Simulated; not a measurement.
## ZrB2/GaN/TaC: conductance for both polarities

Aim: does the conductance of ZrB2/GaN/TaC change when the barrier's polarity is reversed? The lower electrode is ZrB2 AlB2(0001), the upper one TaC rock salt(111); the barrier is GaN zinc blende(111) (whole bilayers). In the first transport cell, after relaxation, the nearest pair of electrode and barrier is Zr–N at 2.52 Å, at a slant, at the lower face and C–Ga at 2.50 Å, at a slant, at the upper one. All share a net of side 3.217 Å, which strains the lower electrode by +1.2 %, the upper one by +1.6 % and the barrier by +0.0 %, against typed lattice constants near PBE's. The first steps treat the bulk electrodes alone.

Calculated with an electronic-structure code; PBE DFT, plane waves, PAW files, in the first sound run; inputs show where later runs differ.

## (1) The starting structure

It takes space group P6/mmm (No. 191, hexagonal). Conventional cell: a = 3.217 Å, b = 3.217 Å, c = 3.521 Å, α = 90.00°, β = 90.00°, γ = 120.00°. Nearest to Zr lie 12 B at 2.56 Å. Nearest to B lie 3 B at 1.86 Å and 6 Zr at 2.56 Å. Farther neighbours are not listed.

## (2) Layer spacing of the electrode, 3 atoms, electrode ZrB2 AlB2(0001)

The electrode is held to the junction's net and relaxed along the normal; its spacing is used for the ideal lead layers.

File input.yaml:

```yaml
crystal:
  lattice:
    - [3.217, 0.0, 0.0]
    - [-1.6085, 2.786003724, 0.0]
    - [0.0, 0.0, 3.521086478]
  atoms:
    - { symbol: Zr, position: [0.0, 0.0, 0.0] }
    - { symbol: B, position: [0.3333333333, 0.6666666667, 0.5] }
    - { symbol: B, position: [0.6666666667, 0.3333333333, 0.5] }
kpoints:
  mp_grid: { grid: [12, 12, 9] }
scf:
  occupations: { method: fermi_dirac, width: 0.1 }
  max_iter: 150
hamiltonian:
  xc: pbe
relax:
  f_tol: 0.01
  max_steps: 40
  cell: { fix: [a, b, angles] }
```

Launch:

```
$ dft run input.yaml --threads 4 --pin off --max-ram 12288MiB --backend cpu --events-out ev --progress --plain --runs-dir out
```

Numbers of over 12 decimals in the logs are rounded to 6 here.

Output:

```text
Engine: dft, aarch64-unknown-linux-gnu
Pseudopotentials: kind: paw
Pseudopotential: Zr, paw, valence charge 12, recommended cutoff 420 eV (normal), Zr.paw
Pseudopotential: B, paw, valence charge 3, recommended cutoff 420 eV (normal), B.paw
Functional definition: PBE
  parameter kappa = 0.804
  parameter beta = 0.066725
  exchange = pbe_x(kappa = kappa, mu = beta*pi^2/3)
  correlation = pbe_c(beta = beta)
Crystal: 3 atoms, lattice volume = 31.558 Å³
Basis set: ecut = 420 eV, 635 PW (Γ), exchange–correlation on 48×48×48 points (8 copies of the dense FFT grid, shifted against one another)
Bands: 13, of which v1, the nominal top of the filled ones, is band 9 counted from 1 (8 counted from 0)
Symmetry: 24 space group operations
Space group: P6/mmm (ITA 191), of the structure as read, at distance tolerance 3.2e-5 Å
k-points: 95 of 1296
Non-local potential: Zr, projectors of the file, l = 0: 3, l = 1: 2, l = 2: 2, l = 3: 2
Non-local potential: B, projectors of the file, l = 0: 2, l = 1: 2, l = 2: 1
PAW form: soft (Blöchl's): semilocal exchange-correlation on the pseudo side does not see the compensation charge
PAW one-centre angular grid: Zr, 590 points (default); XC on 64 Gauss nodes
PAW one-centre angular grid: B, 110 points (default); XC on 64 Gauss nodes
Initial density: superposition of atomic densities (neutral atoms: chi_scale 0, normalization atom), corrected by the library's trained network
Initial wavefunctions: pseudopotential atomic-orbital guess
Functional: x = pbe(κ = 0.804, μ = 0.219515), c = pbe(β = 0.066725)
SCF iter   1: F=—  HF=-4498.706018 eV  |F-HF|=—  |Δ(HF+E_count)|=         —  Δρ=1.70e-3  dr2=8.76e-4  ethr=1.77e-3  ⟨swp⟩=4.8  Hψ=5961  notcnv=0
preconditioner: auto → none  [metal: Δε(μ)=0.147 eV  Ē_g=8.691 eV  σ=0.100 eV  W_gap=0.35  n_scr=8 (ndim 8)  ℏωp=20.9 eV  f_vac=0.000  D(μ)=0.24/eV (n_scr^D=0)  sad-step TF]
SCF iter   2: F=—  HF=-4498.705932 eV  |F-HF|=—  |Δ(HF+E_count)|=   8.60e-5  Δρ=9.22e-4  dr2=2.66e-4  ethr=4.87e-6  ⟨swp⟩=2.5  Hψ=2686  notcnv=0
SCF iter   3: F=—  HF=-4498.705941 eV  |F-HF|=—  |Δ(HF+E_count)|=   8.72e-6  Δρ=3.14e-4  dr2=3.52e-5  ethr=1.48e-6  ⟨swp⟩=2.0  Hψ=1721  notcnv=0
SCF iter   4: F=—  HF=-4498.705939 eV  |F-HF|=—  |Δ(HF+E_count)|=   1.93e-6  Δρ=9.12e-5  dr2=1.94e-6  ethr=1.95e-7  ⟨swp⟩=2.8  Hψ=2108  notcnv=0
SCF iter   5: F=—  HF=-4498.705939 eV  |F-HF|=—  |Δ(HF+E_count)|=   3.98e-7  Δρ=2.36e-5  dr2=1.16e-7  ethr=1.08e-8  ⟨swp⟩=2.6  Hψ=1959  notcnv=0
SCF iter   6: F=-4498.705939 eV  HF=-4498.705939 eV  |F-HF|=2.38e-9  |Δ(HF+E_count)|=   2.93e-8  Δρ=3.53e-6  dr2=3.00e-9  ethr=5.56e-10  ⟨swp⟩=4.0  Hψ=4010  notcnv=0
SCF 1 converged in 6 iterations: F = -4498.705939 eV  dr2 = 3.00e-9
  greatest PAW one-centre occupation: 0.996 electrons in one spin orbital (limit 2), on the Zr atom at site 0 (counted from 0), in its partial waves of l = 0
relax step   1: F+E_penalty+E_count = -4498.70593857 eV  Δ(F+E_penalty+E_count) = +0.000e0 eV  max|allowed force component| = 1.419e-16 eV/Å  Δτ_max = 0.0000 Å  P = -5.452 GPa  Ω = 31.558 Å³  fix = [a, b, alpha, beta, gamma]  reactions: a -7.850, b -7.850 GPa  (6 SCF iters, dr2 threshold 1.00e-7 eV, accepted)
Crystal: 3 atoms, lattice volume = 31.459 Å³
Initial density: handed on by an earlier stage of this run
Initial wavefunctions: those handed on with the density
iter 1 solved again at ethr=2.25e-7 eV; its pass at ethr=3.10e-3 eV (dr2=4.05e-5 eV) is discarded
SCF iter   1: F=—  HF=-4498.706063 eV  |F-HF|=—  |Δ(HF+E_count)|=         —  Δρ=2.92e-4  dr2=4.13e-5  ethr=2.25e-7  ⟨swp⟩=2.6  Hψ=8107  notcnv=0
preconditioner: auto → none  [metal: Δε(μ)=0.123 eV  Ē_g=8.725 eV  σ=0.100 eV  W_gap=0.30  n_scr=8 (ndim 8)  ℏωp=20.9 eV  f_vac=0.000  D(μ)=0.25/eV (n_scr^D=0)]
SCF iter   2: F=—  HF=-4498.706061 eV  |F-HF|=—  |Δ(HF+E_count)|=   2.33e-6  Δρ=1.30e-4  dr2=6.96e-6  ethr=2.25e-7  ⟨swp⟩=2.0  Hψ=1712  notcnv=0
SCF iter   3: F=—  HF=-4498.706059 eV  |F-HF|=—  |Δ(HF+E_count)|=   1.81e-6  Δρ=5.68e-5  dr2=5.92e-7  ethr=3.87e-8  ⟨swp⟩=2.0  Hψ=1725  notcnv=0
SCF iter   4: F=-4498.706059 eV  HF=-4498.706059 eV  |F-HF|=1.77e-9  |Δ(HF+E_count)|=   6.13e-8  Δρ=1.89e-5  dr2=4.70e-8  ethr=1.67e-9  ⟨swp⟩=4.0  Hψ=3672  notcnv=0
SCF 2 converged in 4 iterations: F = -4498.706059 eV  dr2 = 4.70e-8
relax step   2: F+E_penalty+E_count = -4498.70605923 eV  Δ(F+E_penalty+E_count) = -1.207e-4 eV  max|allowed force component| = 1.419e-16 eV/Å  Δτ_max = 0.0000 Å  P = -4.789 GPa  Ω = 31.459 Å³  energy of the carried Pulay correction = +1.206e-4 eV  fix = [a, b, alpha, beta, gamma]  reactions: a -7.513, b -7.513 GPa  (4 SCF iters, dr2 threshold 3.00e-7 eV, accepted)
Crystal: 3 atoms, lattice volume = 31.509 Å³
iter 1 solved again at ethr=5.25e-8 eV; its pass at ethr=3.10e-3 eV (dr2=9.45e-6 eV) is discarded
SCF iter   1: F=—  HF=-4498.706094 eV  |F-HF|=—  |Δ(HF+E_count)|=         —  Δρ=1.33e-4  dr2=9.63e-6  ethr=5.25e-8  ⟨swp⟩=2.6  Hψ=8093  notcnv=0
preconditioner: auto → none  [metal: Δε(μ)=0.133 eV  Ē_g=8.710 eV  σ=0.100 eV  W_gap=0.32  n_scr=8 (ndim 8)  ℏωp=20.9 eV  f_vac=0.000  D(μ)=0.25/eV (n_scr^D=0)]
SCF iter   2: F=—  HF=-4498.706101 eV  |F-HF|=—  |Δ(HF+E_count)|=   6.97e-6  Δρ=5.94e-5  dr2=1.66e-6  ethr=5.25e-8  ⟨swp⟩=2.0  Hψ=1712  notcnv=0
SCF iter   3: F=-4498.706100 eV  HF=-4498.706100 eV  |F-HF|=4.01e-8  |Δ(HF+E_count)|=   4.52e-7  Δρ=2.35e-5  dr2=1.10e-7  ethr=1.67e-9  ⟨swp⟩=4.1  Hψ=3836  notcnv=0
SCF 3 converged in 3 iterations: F = -4498.706100 eV  dr2 = 1.10e-7
relax step   3: F+E_penalty+E_count = -4498.70610026 eV  Δ(F+E_penalty+E_count) = -4.103e-5 eV  max|allowed force component| = 1.727e-16 eV/Å  Δτ_max = 0.0000 Å  P = -5.122 GPa  Ω = 31.509 Å³  energy of the carried Pulay correction = +6.014e-5 eV  fix = [a, b, alpha, beta, gamma]  reactions: a -7.682, b -7.682 GPa  (3 SCF iters, dr2 threshold 3.00e-7 eV, accepted)
Initial wavefunctions: pseudopotential atomic-orbital guess (no wavefunctions were taken with the density)
iter 1 solved again at ethr=7.09e-8 eV; its pass at ethr=3.10e-3 eV (dr2=1.28e-5 eV) is discarded
SCF iter   1: F=—  HF=-4498.706033 eV  |F-HF|=—  |Δ(HF+E_count)|=         —  Δρ=2.31e-5  dr2=1.13e-7  ethr=7.09e-8  ⟨swp⟩=3.0  Hψ=9472  notcnv=0
preconditioner: auto → none  [metal: Δε(μ)=0.134 eV  Ē_g=8.711 eV  σ=0.100 eV  W_gap=0.32  n_scr=8 (ndim 8)  ℏωp=20.9 eV  f_vac=0.000  D(μ)=0.25/eV (n_scr^D=0)]
SCF iter   2: F=—  HF=-4498.706043 eV  |F-HF|=—  |Δ(HF+E_count)|=   9.40e-6  Δρ=1.11e-5  dr2=2.27e-8  ethr=6.27e-10  ⟨swp⟩=2.2  Hψ=1983  notcnv=0
SCF iter   3: F=—  HF=-4498.706043 eV  |F-HF|=—  |Δ(HF+E_count)|=   1.19e-9  Δρ=5.06e-6  dr2=6.13e-9  ethr=1.26e-10  ⟨swp⟩=2.1  Hψ=1761  notcnv=0
SCF iter   4: F=—  HF=-4498.706043 eV  |F-HF|=—  |Δ(HF+E_count)|=  7.27e-10  Δρ=6.64e-7  dr2=3.93e-11  ethr=3.40e-11  ⟨swp⟩=2.3  Hψ=1614  notcnv=0
SCF iter   5: F=-4498.706043 eV  HF=-4498.706043 eV  |F-HF|=9.09e-13  |Δ(HF+E_count)|=  2.64e-11  Δρ=1.05e-7  dr2=1.58e-12  ethr=1.00e-12  ⟨swp⟩=5.0  Hψ=5049  notcnv=0
SCF 4 converged in 5 iterations: F = -4498.706043 eV  dr2 = 1.58e-12
relax step   4: F+E_penalty+E_count = -4498.70604274 eV  Δ(F+E_penalty+E_count) = +5.752e-5 eV  max|allowed force component| = 1.110e-16 eV/Å  Δτ_max = 0.0000 Å  P = -5.125 GPa  Ω = 31.509 Å³  fix = [a, b, alpha, beta, gamma]  reactions: a -7.684, b -7.684 GPa  stress off target by 5.92e-3 GPa on what of the cell is left free  SCF on the basis re-selected at this cell (its energy is not comparable with the rows above)  (5 SCF iters)
basis re-selected at this cell: Δ(F+E_penalty+E_count) = +5.752e-5 eV, ΔP = -0.003 GPa vs the last step (what re-selecting the basis moved, of the pressure what is left beyond the Pulay correction that the steps carried, after the strain that the cell walked since its last selection, with what the two solves' SCF thresholds leave and, on support functions, any second-order correction that the steps lacked; it is no m [...]
SCF converged after 5 iterations
Free energy (F): -4498.706043 eV
Harris-Foulkes:  -4498.706043 eV  (|F-HF|=9.09e-13)
Internal energy: -4498.697398 eV  (E = F + TS)
E sigma→0 (E₀):  -4498.701720 eV
Entropy (-TS):   -0.008645 eV (-2.882 meV/atom)
Fermi energy:    15.426795 eV
--- Per-component energies (eV) ---
  E_band       = -32.322591
  E_kinetic    = 432.805097
  E_local      = -568.504226  (includes V_loc(G=0)·N_el)
  E_nonlocal   = 100.343123
  E_hartree    = 179.260799
  E_xc         = -228.189790
  E_vxc        = -270.343325  (∫ρ·V_xc dr)
  E_paw        = -3110.761263  (= ΣΔE_a)
  E_vpaw       = -85.144894  (= ΣTr[D̂ρ^β])
  E_aug_tail   = 0.000016  (compensation charges beyond the density's cutoff)
  E_ewald      = -1303.651152
  E_smearing   = -0.008645  (= −TS)
  E_closure    = 0.000000  (closes the sum)
  Σ components = -4498.706043   (vs F -4498.706043, Δ=0.00e0)
--- Forces (eV/Å), atoms counted from 1 ---
  atom   1  Zr     0.00000000    -0.00000000     0.00000000
  atom   2  B      0.00000000    -0.00000000     0.00000000
  atom   3  B      0.00000000     0.00000000     0.00000000
  max |Σ_I F_I| component: 1.11e-16 eV/Å
--- Stress (GPa, compression-positive) ---
       -7.684045       0.000000       0.000000
        0.000000      -7.684045       0.000000
        0.000000       0.000000      -0.005915
  P = ⅓ Tr σ = -5.1247 GPa (-51.247 kbar)
--- Relaxed structure (3 steps of the walk, 3 accepted, 1 SCFs on fresh bases) ---
  F+E_penalty+E_count = -4498.70604274 eV   max|allowed force component| = 1.110e-16 eV/Å   (the final SCF, on the basis selected at the relaxed cell)
  cell:  # Å, volume = 31.5086 Å³
    - [3.217000, 0, 0.0]
    - [-1.608500, 2.786004, 0.0]
    - [0.0, 0.0, 3.515575]
  atoms:
    - { symbol: Zr, position: [0, 0, 0.0] }
    - { symbol: B, position: [0.333333, 0.666667, 0.500000] }
    - { symbol: B, position: [0.666667, 0.333333, 0.500000] }
```

The job ended after 1.8 s (4 threads of Arm Neoverse V2, shared host; peak memory 0.35 GiB).

Step by step:

```csv
step,energy less that of the first step (eV),largest force component (eV/Å),pressure (GPa),volume (Å³)
1,0.0000,0.0000,-5.45,31.56
2,-0.0001,0.0000,-4.79,31.46
3,-0.0002,0.0000,-5.12,31.51
4*,-0.0001,0.0000,-5.12,31.51
```

Relaxation steps marked * repeat the geometry before them on a plane-wave basis chosen anew for their cell, so energy and pressure can jump there.

Forces are held to the 24 operations that the run works with; a distortion that breaks them can't arise in this run.

```csv
"conventional cell, symmetrised",before,after,change
a (Å),3.217,3.217,+0.0 %
b (Å),3.217,3.217,+0.0 %
c (Å),3.521,3.516,-0.2 %
volume (Å³/atom),10.52,10.50,-0.2 %
```

Final coordinates:

```xyz
3
Lattice="3.2170 0.0000 0.0000 -1.6085 2.7860 0.0000 0.0000 0.0000 3.5156" Properties=species:S:1:pos:R:3 pbc="T T T"
Zr    0.0000    0.0000    0.0000
B     0.0000    1.8573    1.7578
B     1.6085    0.9287    1.7578
```

Numbers from this step:

- free energy: -4498.7060 eV
- Fermi energy: 15.43 eV
- pressure: -5.125 GPa

## (3) Layer spacing of the electrode, 6 atoms, electrode TaC rock salt(111)

System of this step: TaC. Symmetry: R-3m, No. 166, trigonal system. Conventional cell: a = 3.217 Å, b = 3.217 Å, c = 7.675 Å, α = 90.00°, β = 90.00°, γ = 120.00°. Nearest to Ta lie 6 C at 2.26 Å. Nearest to C lie 6 Ta at 2.26 Å. Farther neighbours are not listed.

The electrode is held to the junction's net and relaxed along the normal; its spacing is used for the ideal lead layers.

input.yaml, the sections that differ from step 2:

```yaml
crystal:
  lattice:
    - [3.217, 0.0, 0.0]
    - [-1.6085, 2.786003724, 0.0]
    - [0.0, 0.0, 7.6752929987]
  atoms:
    - { symbol: Ta, position: [0.0, 0.0, 0.0] }
    - { symbol: C, position: [0.3333333333, 0.6666666667, 0.1666666667] }
    - { symbol: Ta, position: [0.6666666667, 0.3333333333, 0.3333333333] }
    - { symbol: C, position: [0.0, 0.0, 0.5] }
    - { symbol: Ta, position: [0.3333333333, 0.6666666667, 0.6666666667] }
    - { symbol: C, position: [0.6666666667, 0.3333333333, 0.8333333333] }
kpoints:
  mp_grid: { grid: [12, 12, 4] }
# scf, hamiltonian, relax: as in step 2
```

Output:

```text
[...]
Crystal: 6 atoms, lattice volume = 68.790 Å³
Basis set: ecut = 420 eV, 1369 PW (Γ), exchange–correlation on 48×48×108 points (8 copies of the dense FFT grid, shifted against one another)
Bands: 32, of which v1, the nominal top of the filled ones, is band 26 counted from 1 (25 counted from 0)
Symmetry: 36 space group operations
[...]
k-points: 69 of 576
[...]
SCF iter   1: F=—  HF=-30553.125399 eV  |F-HF|=—  |Δ(HF+E_count)|=         —  Δρ=2.26e-3  dr2=3.47e-3  ethr=1.77e-3  ⟨swp⟩=5.2  Hψ=8998  notcnv=0
[...]
SCF iter   6: F=-30553.124965 eV  HF=-30553.124965 eV  |F-HF|=4.85e-9  |Δ(HF+E_count)|=   2.06e-9  Δρ=4.24e-6  dr2=8.43e-9  ethr=1.96e-10  ⟨swp⟩=3.9  Hψ=6383  notcnv=0
SCF 1 converged in 6 iterations: F = -30553.124965 eV  dr2 = 8.43e-9
[...]
relax step   1: F+E_penalty+E_count = -30553.12496487 eV  Δ(F+E_penalty+E_count) = +0.000e0 eV  max|allowed force component| = 8.027e-27 eV/Å  Δτ_max = 0.0000 Å  P = -6.965 GPa  Ω = 68.790 Å³  fix = [a, b, alpha, beta, gamma]  reactions: a -10.019, b -10.019 GPa  (6 SCF iters, dr2 threshold 1.00e-7 eV, accepted)
Crystal: 6 atoms, lattice volume = 68.542 Å³
[...]
SCF iter   4: F=-30553.125219 eV  HF=-30553.125219 eV  |F-HF|=2.42e-9  |Δ(HF+E_count)|=   8.66e-7  Δρ=1.09e-5  dr2=6.01e-8  ethr=1.18e-9  ⟨swp⟩=4.9  Hψ=8010  notcnv=0
SCF 2 converged in 4 iterations: F = -30553.125219 eV  dr2 = 6.01e-8
relax step   2: F+E_penalty+E_count = -30553.12521855 eV  Δ(F+E_penalty+E_count) = -2.537e-4 eV  max|allowed force component| = 6.385e-27 eV/Å  Δτ_max = 0.0000 Å  P = -5.875 GPa  Ω = 68.542 Å³  energy of the carried Pulay correction = +4.432e-4 eV  fix = [a, b, alpha, beta, gamma]  (4 SCF iters, dr2 threshold 6.00e-7 eV, rejected (line search))
Crystal: 6 atoms, lattice volume = 68.682 Å³
[...]
SCF iter   6: F=-30553.125450 eV  HF=-30553.125450 eV  |F-HF|=2.91e-11  |Δ(HF+E_count)|=  2.55e-11  Δρ=2.15e-7  dr2=2.66e-11  ethr=1.00e-12  ⟨swp⟩=5.0  Hψ=7788  notcnv=0
SCF 3 converged in 6 iterations: F = -30553.125450 eV  dr2 = 2.66e-11
relax step   3: F+E_penalty+E_count = -30553.12544960 eV  Δ(F+E_penalty+E_count) = -4.847e-4 eV  max|allowed force component| = 3.069e-28 eV/Å  Δτ_max = 0.0000 Å  P = -6.492 GPa  Ω = 68.682 Å³  energy of the carried Pulay correction = +1.933e-4 eV  fix = [a, b, alpha, beta, gamma]  reactions: a -9.736, b -9.736 GPa  (6 SCF iters, accepted)
[...]
SCF iter   3: F=-30553.125251 eV  HF=-30553.125251 eV  |F-HF|=5.46e-11  |Δ(HF+E_count)|=   4.81e-9  Δρ=5.76e-7  dr2=4.27e-11  ethr=1.00e-12  ⟨swp⟩=3.0  Hψ=9065  notcnv=0
SCF 4 converged in 3 iterations: F = -30553.125251 eV  dr2 = 4.27e-11
relax step   4: F+E_penalty+E_count = -30553.12525068 eV  Δ(F+E_penalty+E_count) = +1.989e-4 eV  max|allowed force component| = 3.186e-28 eV/Å  Δτ_max = 0.0000 Å  P = -6.495 GPa  Ω = 68.682 Å³  fix = [a, b, alpha, beta, gamma]  reactions: a -9.738, b -9.738 GPa  stress off target by 9.92e-3 GPa on what of the cell is left free  SCF on the basis re-selected at this cell (its energy is not comparable with the rows above)  (3 SCF iters)
[...]
SCF converged after 3 iterations
Free energy (F): -30553.125251 eV
[...]
Internal energy: -30553.065374 eV  (E = F + TS)
E sigma→0 (E₀):  -30553.095312 eV
Entropy (-TS):   -0.059876 eV (-9.979 meV/atom)
Fermi energy:    19.275788 eV
[...]
--- Stress (GPa, compression-positive) ---
       -9.737735       0.000000       0.000000
        0.000000      -9.737735      -0.000000
        0.000000      -0.000000      -0.009919
  P = ⅓ Tr σ = -6.4951 GPa (-64.951 kbar)
--- Relaxed structure (3 steps of the walk, 2 accepted, 1 SCFs on fresh bases) ---
[...]
cell:  # Å, volume = 68.6821 Å³
    - [3.217000, 0, 0]
    - [-1.608500, 2.786004, 0]
    - [0, 0, 7.663210]
  atoms:
    - { symbol: Ta, position: [0, 0, 0] }
    - { symbol: C, position: [0.333333, 0.666667, 0.166667] }
    - { symbol: Ta, position: [0.666667, 0.333333, 0.333333] }
    - { symbol: C, position: [0, 0, 0.5] }
    - { symbol: Ta, position: [0.333333, 0.666667, 0.666667] }
    - { symbol: C, position: [0.666667, 0.333333, 0.833333] }
```

Wall time 5.3 s (4 threads); peak memory 0.45 GiB.

Step by step:

```csv
step,energy less that of the first step (eV),largest force component (eV/Å),pressure (GPa),volume (Å³)
1,0.0000,0.0000,-6.97,68.79
2,-0.0003,0.0000,-5.88,68.54
3,-0.0005,0.0000,-6.49,68.68
4*,-0.0003,0.0000,-6.50,68.68
```

Relaxation steps marked * repeat the geometry before them on a plane-wave basis chosen anew for their cell, so energy and pressure can jump there. Relaxation step 2 was tried and not accepted.

The run keeps the 36 symmetry operations that it works with, so distortions that break them were not tested.

```csv
"conventional cell, symmetrised",before,after,change
a (Å),3.217,3.217,+0.0 %
b (Å),3.217,3.217,+0.0 %
c (Å),7.675,7.663,-0.2 %
volume (Å³/atom),11.47,11.45,-0.2 %
```

The relaxed structure:

```cif
data_structure
_symmetry_space_group_name_H-M 'P 1'
_symmetry_Int_Tables_number 1
_cell_length_a 3.2170
_cell_length_b 3.2170
_cell_length_c 7.6632
_cell_angle_alpha 90.000
_cell_angle_beta 90.000
_cell_angle_gamma 120.000
_cell_volume 68.68
loop_
_atom_site_label
_atom_site_type_symbol
_atom_site_fract_x
_atom_site_fract_y
_atom_site_fract_z
_atom_site_occupancy
Ta1 Ta 0.00000 0.00000 0.00000 1
C2 C 0.33333 0.66667 0.16667 1
Ta3 Ta 0.66667 0.33333 0.33333 1
C4 C 0.00000 0.00000 0.50000 1
Ta5 Ta 0.33333 0.66667 0.66667 1
C6 C 0.66667 0.33333 0.83333 1
```

This step gave:

```
free energy  : -30553.1253 eV
Fermi energy : 19.28 eV
pressure     : -6.495 GPa
```

The cell shrank by 0.2 % in volume.

(Continued in part 2 of 6.)

[Logs are printed without paths, hosts, clocks, repeated set-up lines and the standing remarks that a program may print on its own settings, such as how far it seeks lower states.]

[Hosts, paths, dates, database ids (printed as entryN), source tags and the programs' standing remarks are cut or masked in the printed files.]
